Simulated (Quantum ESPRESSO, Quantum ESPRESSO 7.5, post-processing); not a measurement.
# 2H-WTe2, 2 layers, AA' stacking, stepped through the field along the normal

What law, if any, do the results for 2H-WTe2, 2 layers, AA' stacking follow against the field along the normal?

Calculated with Quantum ESPRESSO 7.5; plane-wave DFT, PBE, GBRV ultrasoft pseudopotentials (geometry by pw.x at PBE-D3(BJ), GBRV ultrasoft).

Most raw output is cut from this account.

### 1. Set-up

The cell holds 6 atoms: 4 Te and 2 W. Its edges and angles: a = 3.550 Å, b = 3.550 Å, c = 28.167 Å, α = 90.0°, β = 90.0°, γ = 120.0°. It derives from WTe2. Vacuum lies along c.

As a file:

```cif
data_structure
_symmetry_space_group_name_H-M 'P 1'
_symmetry_Int_Tables_number 1
_cell_length_a 3.5500
_cell_length_b 3.5500
_cell_length_c 28.1673
_cell_angle_alpha 90.000
_cell_angle_beta 90.000
_cell_angle_gamma 120.000
_cell_volume 307.42
loop_
_atom_site_label
_atom_site_type_symbol
_atom_site_fract_x
_atom_site_fract_y
_atom_site_fract_z
_atom_site_occupancy
Te1 Te 0.33333 0.66667 0.30177 1
W2 W 0.00000 0.00000 0.37248 1
Te3 Te 0.33333 0.66667 0.44320 1
Te4 Te 0.00000 0.00000 0.55680 1
W5 W 0.33333 0.66667 0.62752 1
Te6 Te 0.00000 0.00000 0.69823 1
```

Set-up: Cell and atoms are relaxed without a field with a D3(BJ) correction and then held. Sawtooth field with dipole correction, 17 Å of vacuum in the starting cell, Fermi-Dirac smearing of 0.002 Ry; bands along a path at each field.

Members -0.05, 0.1, -0.1, 0.2, -0.2, 0.3 and -0.3 took the same steps and show in the table alone.

### 2. Relaxing cell and ions of the reference

What the set-up leaves free in this member is relaxed.

Contents of ref.relax.in:

```
&control
  prefix = 'ref.relax'
  outdir = './out'
  pseudo_dir = './pseudo'
  nstep = 80
  forc_conv_thr = 0.0004
  calculation = 'vc-relax'
  etot_conv_thr = 1e-06
/
&system
  ibrav = 0
  nat = 6
  ntyp = 2
  ecutwfc = 50
  ecutrho = 250
  vdw_corr = 'grimme-d3'
  dftd3_version = 4
  occupations = 'smearing'
  smearing = 'fd'
  degauss = 0.004
/
&electrons
  conv_thr = 1e-09
  mixing_beta = 0.4
  electron_maxstep = 120
  mixing_mode = 'plain'
/
&ions
/
&cell
  cell_dofree = '2Dxy'
  press_conv_thr = 0.3
/
ATOMIC_SPECIES
  Te  127.6000  te_pbe_v1.uspp.F.UPF
  W   183.8400  w_pbe_v1.2.uspp.F.UPF
CELL_PARAMETERS angstrom
  3.55000000000000 0.00000000000000 0.00000000000000
  -1.77500000000000 3.07439018343476 0.00000000000000
  0.00000000000000 0.00000000000000 28.16726368753205
ATOMIC_POSITIONS crystal
  Te  0.333333333300 0.666666666700 0.301768751636
  W   0.000000000000 0.000000000000 0.372482610958
  Te  0.333333333300 0.666666666700 0.443196470280
  Te  0.000000000000 0.000000000000 0.556803529720
  W   0.333333333300 0.666666666700 0.627517389042
  Te  0.000000000000 0.000000000000 0.698231248364
K_POINTS automatic
  12 12 1 0 0 0
```

The run is started by

```
$ OMP_NUM_THREADS=1 mpirun -n 4 pw.x -nk 4 -in ref.relax.in > ref.relax.out
```

Wall time 28 min (4 MPI ranks of Arm Neoverse V1, shared host); peak memory 1.6 GiB; 1.9 h of CPU time.

Relaxation path (22 of 24):

```csv
step,energy less that of the first step (eV),largest force (eV/Å),volume (Å³)
1,0.0000,2.0208,307.42
2,-0.3604,1.5397,303.67
3,-0.6236,0.9324,299.93
4,-0.7363,0.1138,295.54
5,-0.7428,0.1053,296.83
6,-0.7461,0.1310,297.81
8,-0.7535,0.0909,300.50
9,-0.7552,0.0375,302.10
10,-0.7554,0.0428,302.19
11,-0.7556,0.0473,302.23
12,-0.7561,0.0521,302.28
13,-0.7568,0.0571,302.33
14,-0.7578,0.0625,302.38
15,-0.7594,0.0679,302.45
16,-0.7618,0.0726,302.52
17,-0.7648,0.0744,302.61
19,-0.7699,0.0735,302.69
20,-0.7702,0.0554,302.61
21,-0.7705,0.0111,302.40
22,-0.7705,0.0019,302.35
23,-0.7705,0.0003,302.35
24,-0.7685,0.0003,302.35
```

```csv
cell as run,before,after,change
a (Å),3.550,3.521,-0.8 %
b (Å),3.550,3.521,-0.8 %
```

The atoms that moved most (Å, along periodic axes as changes of fractional coordinates times the final cell, across vacuum about the mean position):

```csv
atom,dx,dy,dz,length
Te6,0.000,0.000,-0.302,0.302
Te1,0.000,0.000,0.302,0.302
W2,0.000,0.000,0.138,0.138
W5,0.000,0.000,-0.138,0.138
Te3,0.000,0.000,-0.024,0.024
Te4,0.000,0.000,0.024,0.024
```

 The last row is no step: it is a fresh SCF in the final cell with a new plane-wave basis, +2 meV from the row before.

This step gave:

* free energy: -5775.3879 eV
* Fermi energy: 3.393 eV

### 3. SCF with pw.x, 0 V/Å

The self-consistent run of this member.

Level of this step: plane-wave DFT, PBE, GBRV ultrasoft pseudopotentials (Quantum ESPRESSO 7.5).

Contents of m0.scf.in:

```
&control
  prefix = 'm0.scf'
  outdir = './out'
  pseudo_dir = './pseudo'
  calculation = 'scf'
  tprnfor = .true.
  tefield = .true.
  dipfield = .true.
/
&system
  ibrav = 0
  nat = 6
  ntyp = 2
  ecutwfc = 40
  ecutrho = 200
  occupations = 'smearing'
  smearing = 'fd'
  degauss = 0.002
  edir = 3
  emaxpos = 0.97
  eopreg = 0.04
  eamp = 0.0
  nbnd = 32
/
&electrons
  conv_thr = 1e-09
  mixing_beta = 0.4
  electron_maxstep = 120
  mixing_mode = 'plain'
/
ATOMIC_SPECIES
  Te  127.6000  te_pbe_v1.uspp.F.UPF
  W   183.8400  w_pbe_v1.2.uspp.F.UPF
CELL_PARAMETERS angstrom
  3.52058642800000 0.00000000000000 0.00000000000000
  -1.76029321400000 3.04891728300000 0.00000000000000
  0.00000000000000 0.00000000000000 28.16726368800000
ATOMIC_POSITIONS crystal
  Te  0.333333333300 0.666666666700 0.312494914800
  W   0.000000000000 0.000000000000 0.377381472800
  Te  0.333333333300 0.666666666700 0.442336815000
  Te  0.000000000000 0.000000000000 0.557663185000
  W   0.333333333300 0.666666666700 0.622618527200
  Te  0.000000000000 0.000000000000 0.687505085200
K_POINTS automatic
  12 12 1 0 0 0
```

The run is started by

```
$ OMP_NUM_THREADS=1 mpirun -n 4 pw.x -nk 4 -in m0.scf.in > m0.scf.out
```

It took 3.8 min on 4 MPI ranks; peak memory 1.3 GiB; 15 min of CPU time.

Numbers from this step:

| Quantity | Value |
| --- | --- |
| free energy | -5772.6098 eV |
| Fermi energy | 3.407 eV |
| dipole along the normal | 0 e·Å |
| valence top, on the run's zero | 2.929 eV |
| conduction bottom, on the run's zero | 3.941 eV |
| gap by band count | 1.013 eV |

### 4. Potential by pp.x, 0 V/Å

plot_num = 11 writes the bare and Hartree potential, from which vacuum levels or, in a crystal, the mean potential are read.

Contents of m0.pot.in:

```
&inputpp
  prefix = 'm0.scf'
  outdir = './out'
  filplot = 'm0.pot.dat'
  plot_num = 11
/
```

The run is started by

```
$ OMP_NUM_THREADS=1 mpirun -n 4 pp.x -in m0.pot.in > m0.pot.out
```

Run time: 1.2 s. Hardware: 4 MPI ranks; peak memory 0.18 GiB; 4.6 s of CPU time.

This step gave:

```
slope of the potential above                                          : 1.12e-4 eV/Å
upper vacuum line continued to the top atoms, over the valence top    : 4.541 eV
slope of the potential below                                          : -8.87e-5 eV/Å
lower vacuum line continued to the bottom atoms, over the valence top : 4.541 eV
vacuum level at the upper face over the valence top of the mesh       : 4.542 eV
vacuum level at the lower face over the valence top of the mesh       : 4.542 eV
```

The potential energy, planar mean oscillates, so the rows of the table below give means over windows of 1 Å about each position, cut where the curve ends. Its maxima inside the range that stand out by 2 % of the span (Å: eV): 8.8: 21.7, 12.4: 21.7, 14.1: 3.22, 15.7: 21.7, 19.4: 21.7. Its minima: 7.9: 0.509, 10.7: -9.42, 13.4: 0.460, 14.8: 0.460, 17.5: -9.42, 20.3: 0.509.

Electrostatic potential energy of an electron, with the sawtooth; zero at the highest filled level of the SCF mesh. Table of potential energy, planar mean by z; means over each step:

| z (Å) | potential energy, planar mean (eV) |
| --- | --- |
| 0 | 4.54 |
| 1 | 4.54 |
| 2 | 4.54 |
| 3 | 4.54 |
| 4 | 4.54 |
| 5 | 4.54 |
| 6 | 4.50 |
| 7 | 3.94 |
| 8 | 5.09 |
| 9 | 15.6 |
| 10 | -5.52 |
| 11 | -7.53 |
| 12 | 10.1 |
| 13 | 9.68 |
| 14 | 2.62 |
| 15 | 6.49 |
| 16 | 14.0 |
| 17 | -6.39 |
| 18 | -6.96 |
| 19 | 12.4 |
| 20 | 7.86 |
| 21 | 3.58 |
| 22 | 4.48 |
| 23 | 4.54 |
| 24 | 4.54 |
| 25 | 4.54 |
| 26 | 4.54 |
| 27 | 4.54 |
| 28 | 4.54 |

### 5. Bands along a path, 0 V/Å

Bands along a path place the edges.

m0.bands.in is the input of step 3 with these lines changed:

```diff
@@ -1,7 +1,6 @@
 &control
-  prefix = 'm0.scf'
+  prefix = 'm0.bands'
   outdir = './out'
   pseudo_dir = './pseudo'
-  calculation = 'scf'
-  tprnfor = .true.
+  calculation = 'bands'
   tefield = .true.
@@ -25,6 +24,6 @@
 &electrons
-  conv_thr = 1e-09
+  conv_thr = 1e-07
   mixing_beta = 0.4
   electron_maxstep = 120
-  mixing_mode = 'plain'
+  mixing_mode = 'local-TF'
 /
@@ -44,3 +43,7 @@
   Te  0.000000000000 0.000000000000 0.687505085200
-K_POINTS automatic
-  12 12 1 0 0 0
+K_POINTS crystal_b
+4
+  0.0000000000 0.0000000000 0.0000000000 10
+  0.5000000000 0.0000000000 0.0000000000 10
+  0.3333333333 0.3333333333 0.0000000000 10
+  0.0000000000 0.0000000000 0.0000000000 1
```

The run is started by

```
$ cp -r out/m0.scf.save out/m0.bands.save
$ cp out/m0.scf.xml out/m0.bands.xml
$ OMP_NUM_THREADS=1 mpirun -n 4 pw.x -nk 4 -in m0.bands.in > m0.bands.out
```

Wall time 56 s (4 MPI ranks); peak memory 0.47 GiB.

This step gave:

```
conduction bottom, on the run's zero : 3.871 eV
gap by band count                    : 0.9429 eV
```

Band numbers count within the set of bands kept for display. Electronic bands along the path, in eV, zero at the highest filled level of the SCF mesh; v1 is the highest filled band, c1 the lowest empty one:

```csv
point,v4,v3,v2,v1,c1,c2,c3,c4
Γ,-0.92,-0.92,-0.84,-0.03,2.95,2.95,3.04,3.04
halfway,-1.22,-1.17,-1.06,-0.95,1.36,1.68,2.03,2.23
M,-1.16,-1.09,-0.67,-0.48,1.74,1.77,1.87,2.09
halfway,-2.09,-1.91,-0.51,-0.30,1.56,1.62,2.01,2.24
K,-2.06,-2.06,-0.19,0.00,1.11,1.11,1.47,2.15
halfway,-1.29,-1.16,-0.73,-0.65,1.02,1.43,1.81,1.94
Γ,-0.92,-0.92,-0.84,-0.03,2.95,2.95,3.04,3.04
```

Along this path the valence top lies at K and the conduction bottom between K and Γ. The valence levels at K and Γ lie only 0.03 eV apart, so strain, functional or spin-orbit coupling can change their order; in real monolayers of this family spin-orbit coupling lifts K.

### 6. Self-consistent run, 0.05 V/Å

m1.scf.in is the input of step 3 with these lines changed:

```diff
@@ -1,3 +1,3 @@
 &control
-  prefix = 'm0.scf'
+  prefix = 'm1.scf'
   outdir = './out'
@@ -21,3 +21,3 @@
   eopreg = 0.04
-  eamp = 0.0
+  eamp = 0.00097235
   nbnd = 32
@@ -29,2 +29,3 @@
   mixing_mode = 'plain'
+  startingpot = 'file'
 /
```

The run is started by

```
$ cp -r out/m0.scf.save out/m1.scf.save
$ OMP_NUM_THREADS=1 mpirun -n 4 pw.x -nk 4 -in m1.scf.in > m1.scf.out
```

The job ended after 3.2 min (4 MPI ranks; peak memory 1.1 GiB).

Read from the output:

* free energy: -5772.6108 eV
* Fermi energy: 3.416 eV
* dipole along the normal: 0.03756 e·Å
* valence top, on the run's zero: 2.937 eV
* conduction bottom, on the run's zero: 3.948 eV
* gap by band count: 1.011 eV

### 7. SCF with pw.x, 0.4 V/Å

m9.scf.in is the input of step 6 with these lines changed:

```diff
@@ -1,3 +1,3 @@
 &control
-  prefix = 'm1.scf'
+  prefix = 'm9.scf'
   outdir = './out'
@@ -21,3 +21,3 @@
   eopreg = 0.04
-  eamp = 0.00097235
+  eamp = 0.00777876
   nbnd = 32
```

The run is started by

```
$ cp -r out/m0.scf.save out/m9.scf.save
$ OMP_NUM_THREADS=1 mpirun -n 4 pw.x -nk 4 -in m9.scf.in > m9.scf.out
```

Wall time 6.4 min (4 MPI ranks); peak memory 1.2 GiB.

Numbers from this step:

```
free energy                          : -5772.6700 eV
Fermi energy                         : 3.473 eV
dipole along the normal              : 0.3008 e·Å
valence top, on the run's zero       : 3.040 eV
conduction bottom, on the run's zero : 3.967 eV
gap by band count                    : 0.9271 eV
```

### 8. Ground state, -0.4 V/Å

m10.scf.in is the input of step 7 with these lines changed:

```diff
@@ -1,3 +1,3 @@
 &control
-  prefix = 'm9.scf'
+  prefix = 'm10.scf'
   outdir = './out'
@@ -21,3 +21,3 @@
   eopreg = 0.04
-  eamp = 0.00777876
+  eamp = -0.00777876
   nbnd = 32
```

The run is started by

```
$ cp -r out/m0.scf.save out/m10.scf.save
$ OMP_NUM_THREADS=1 mpirun -n 4 pw.x -nk 4 -in m10.scf.in > m10.scf.out
```

The job ended after 6 min (4 MPI ranks; peak memory 1.3 GiB).

Numbers from this step:

- Fermi energy: 3.349 eV
- dipole along the normal: -0.3008 e·Å
- valence top, on the run's zero: 2.916 eV
- conduction bottom, on the run's zero: 3.843 eV

### 9. The series side by side

The series in one table, energies over the lowest:

```
the field along the normal  dipole (e Å)  gap along the path (eV)  upper vacuum line at the top atoms, over the zero (eV)  lower vacuum line at the bottom atoms, over the zero (eV)  energy (eV)
                  -0.4 V/Å       -0.3008                   0.8578                                                   4.921                                                      4.078       0.0000
                  -0.3 V/Å       -0.2254                   0.8912                                                   4.829                                                      4.199       0.0263
                  -0.2 V/Å       -0.1503                   0.9187                                                   4.738                                                      4.317       0.0451
                  -0.1 V/Å      -0.07518                   0.9367                                                   4.643                                                      4.432       0.0564
                 -0.05 V/Å      -0.03754                   0.9413                                                   4.592                                                      4.488       0.0592
                     0 V/Å            -0                   0.9429                                                   4.541                                                      4.541       0.0601
                  0.05 V/Å       0.03756                   0.9413                                                   4.487                                                      4.592       0.0592
                   0.1 V/Å       0.07512                   0.9364                                                   4.432                                                      4.642       0.0564
                   0.2 V/Å        0.1502                   0.9183                                                   4.318                                                      4.737       0.0451
                   0.3 V/Å        0.2255                   0.8916                                                   4.198                                                       4.83       0.0263
                   0.4 V/Å        0.3008                   0.8582                                                   4.077                                                      4.922       0.0000
```

### 10. The arithmetic

4πα/A = 180.95 × 0.7514 e Å²/V / 10.734 Å² = 12.67 Å.

In linear response the energy changes by −(p₀ + p)E/2: at 0.2 V/Å, −(-0.0000 + 0.1502) × 0.2/2 = -0.0150 eV; the runs give -0.0150 eV.

### 11. What came out

* 4πα/A from the weak fields: 12.67 Å
* gap along the path, at -0.4 V/Å and at 0.4 V/Å: 0.86, 0.86 eV
* upper vacuum line at the top atoms, over the zero, at -0.4 V/Å and at 0.4 V/Å: 4.92, 4.08 eV
* lower vacuum line at the bottom atoms, over the zero, at -0.4 V/Å and at 0.4 V/Å: 4.08, 4.92 eV

**Reading.** The series holds 11 members; 4πα/A from the weak fields: 12.67 Å (PBE, GBRV ultrasoft). The strongest fields leave the weak-field line by 0.1 % of the induced dipole. From -0.4 V/Å to 0.4 V/Å the gap along the path goes from 0.86 to 0.86 eV by way of 0.94 at 0 V/Å. From -0.4 V/Å to 0.4 V/Å the upper vacuum line at the top atoms, over the zero falls from 4.92 to 4.08 eV. From -0.4 V/Å to 0.4 V/Å the lower vacuum line at the bottom atoms, over the zero rises from 4.08 to 4.92 eV. Ions are held; semilocal gaps are too small; in strong fields empty levels can belong to the vacuum; one stacking.

[Logs are printed without paths, hosts, clocks, repeated set-up lines and the standing remarks that a program may print on its own settings, such as how far it seeks lower states.]

[Hosts, paths, dates, database ids (printed as entryN), source tags and the programs' standing remarks are cut or masked in the printed files.]

[Maps of the electrostatic potential energy from the unnamed code leave out the sawtooth potential of an applied field or a dipole correction, so their vacuum need not be flat; planar profiles and work functions include it.]
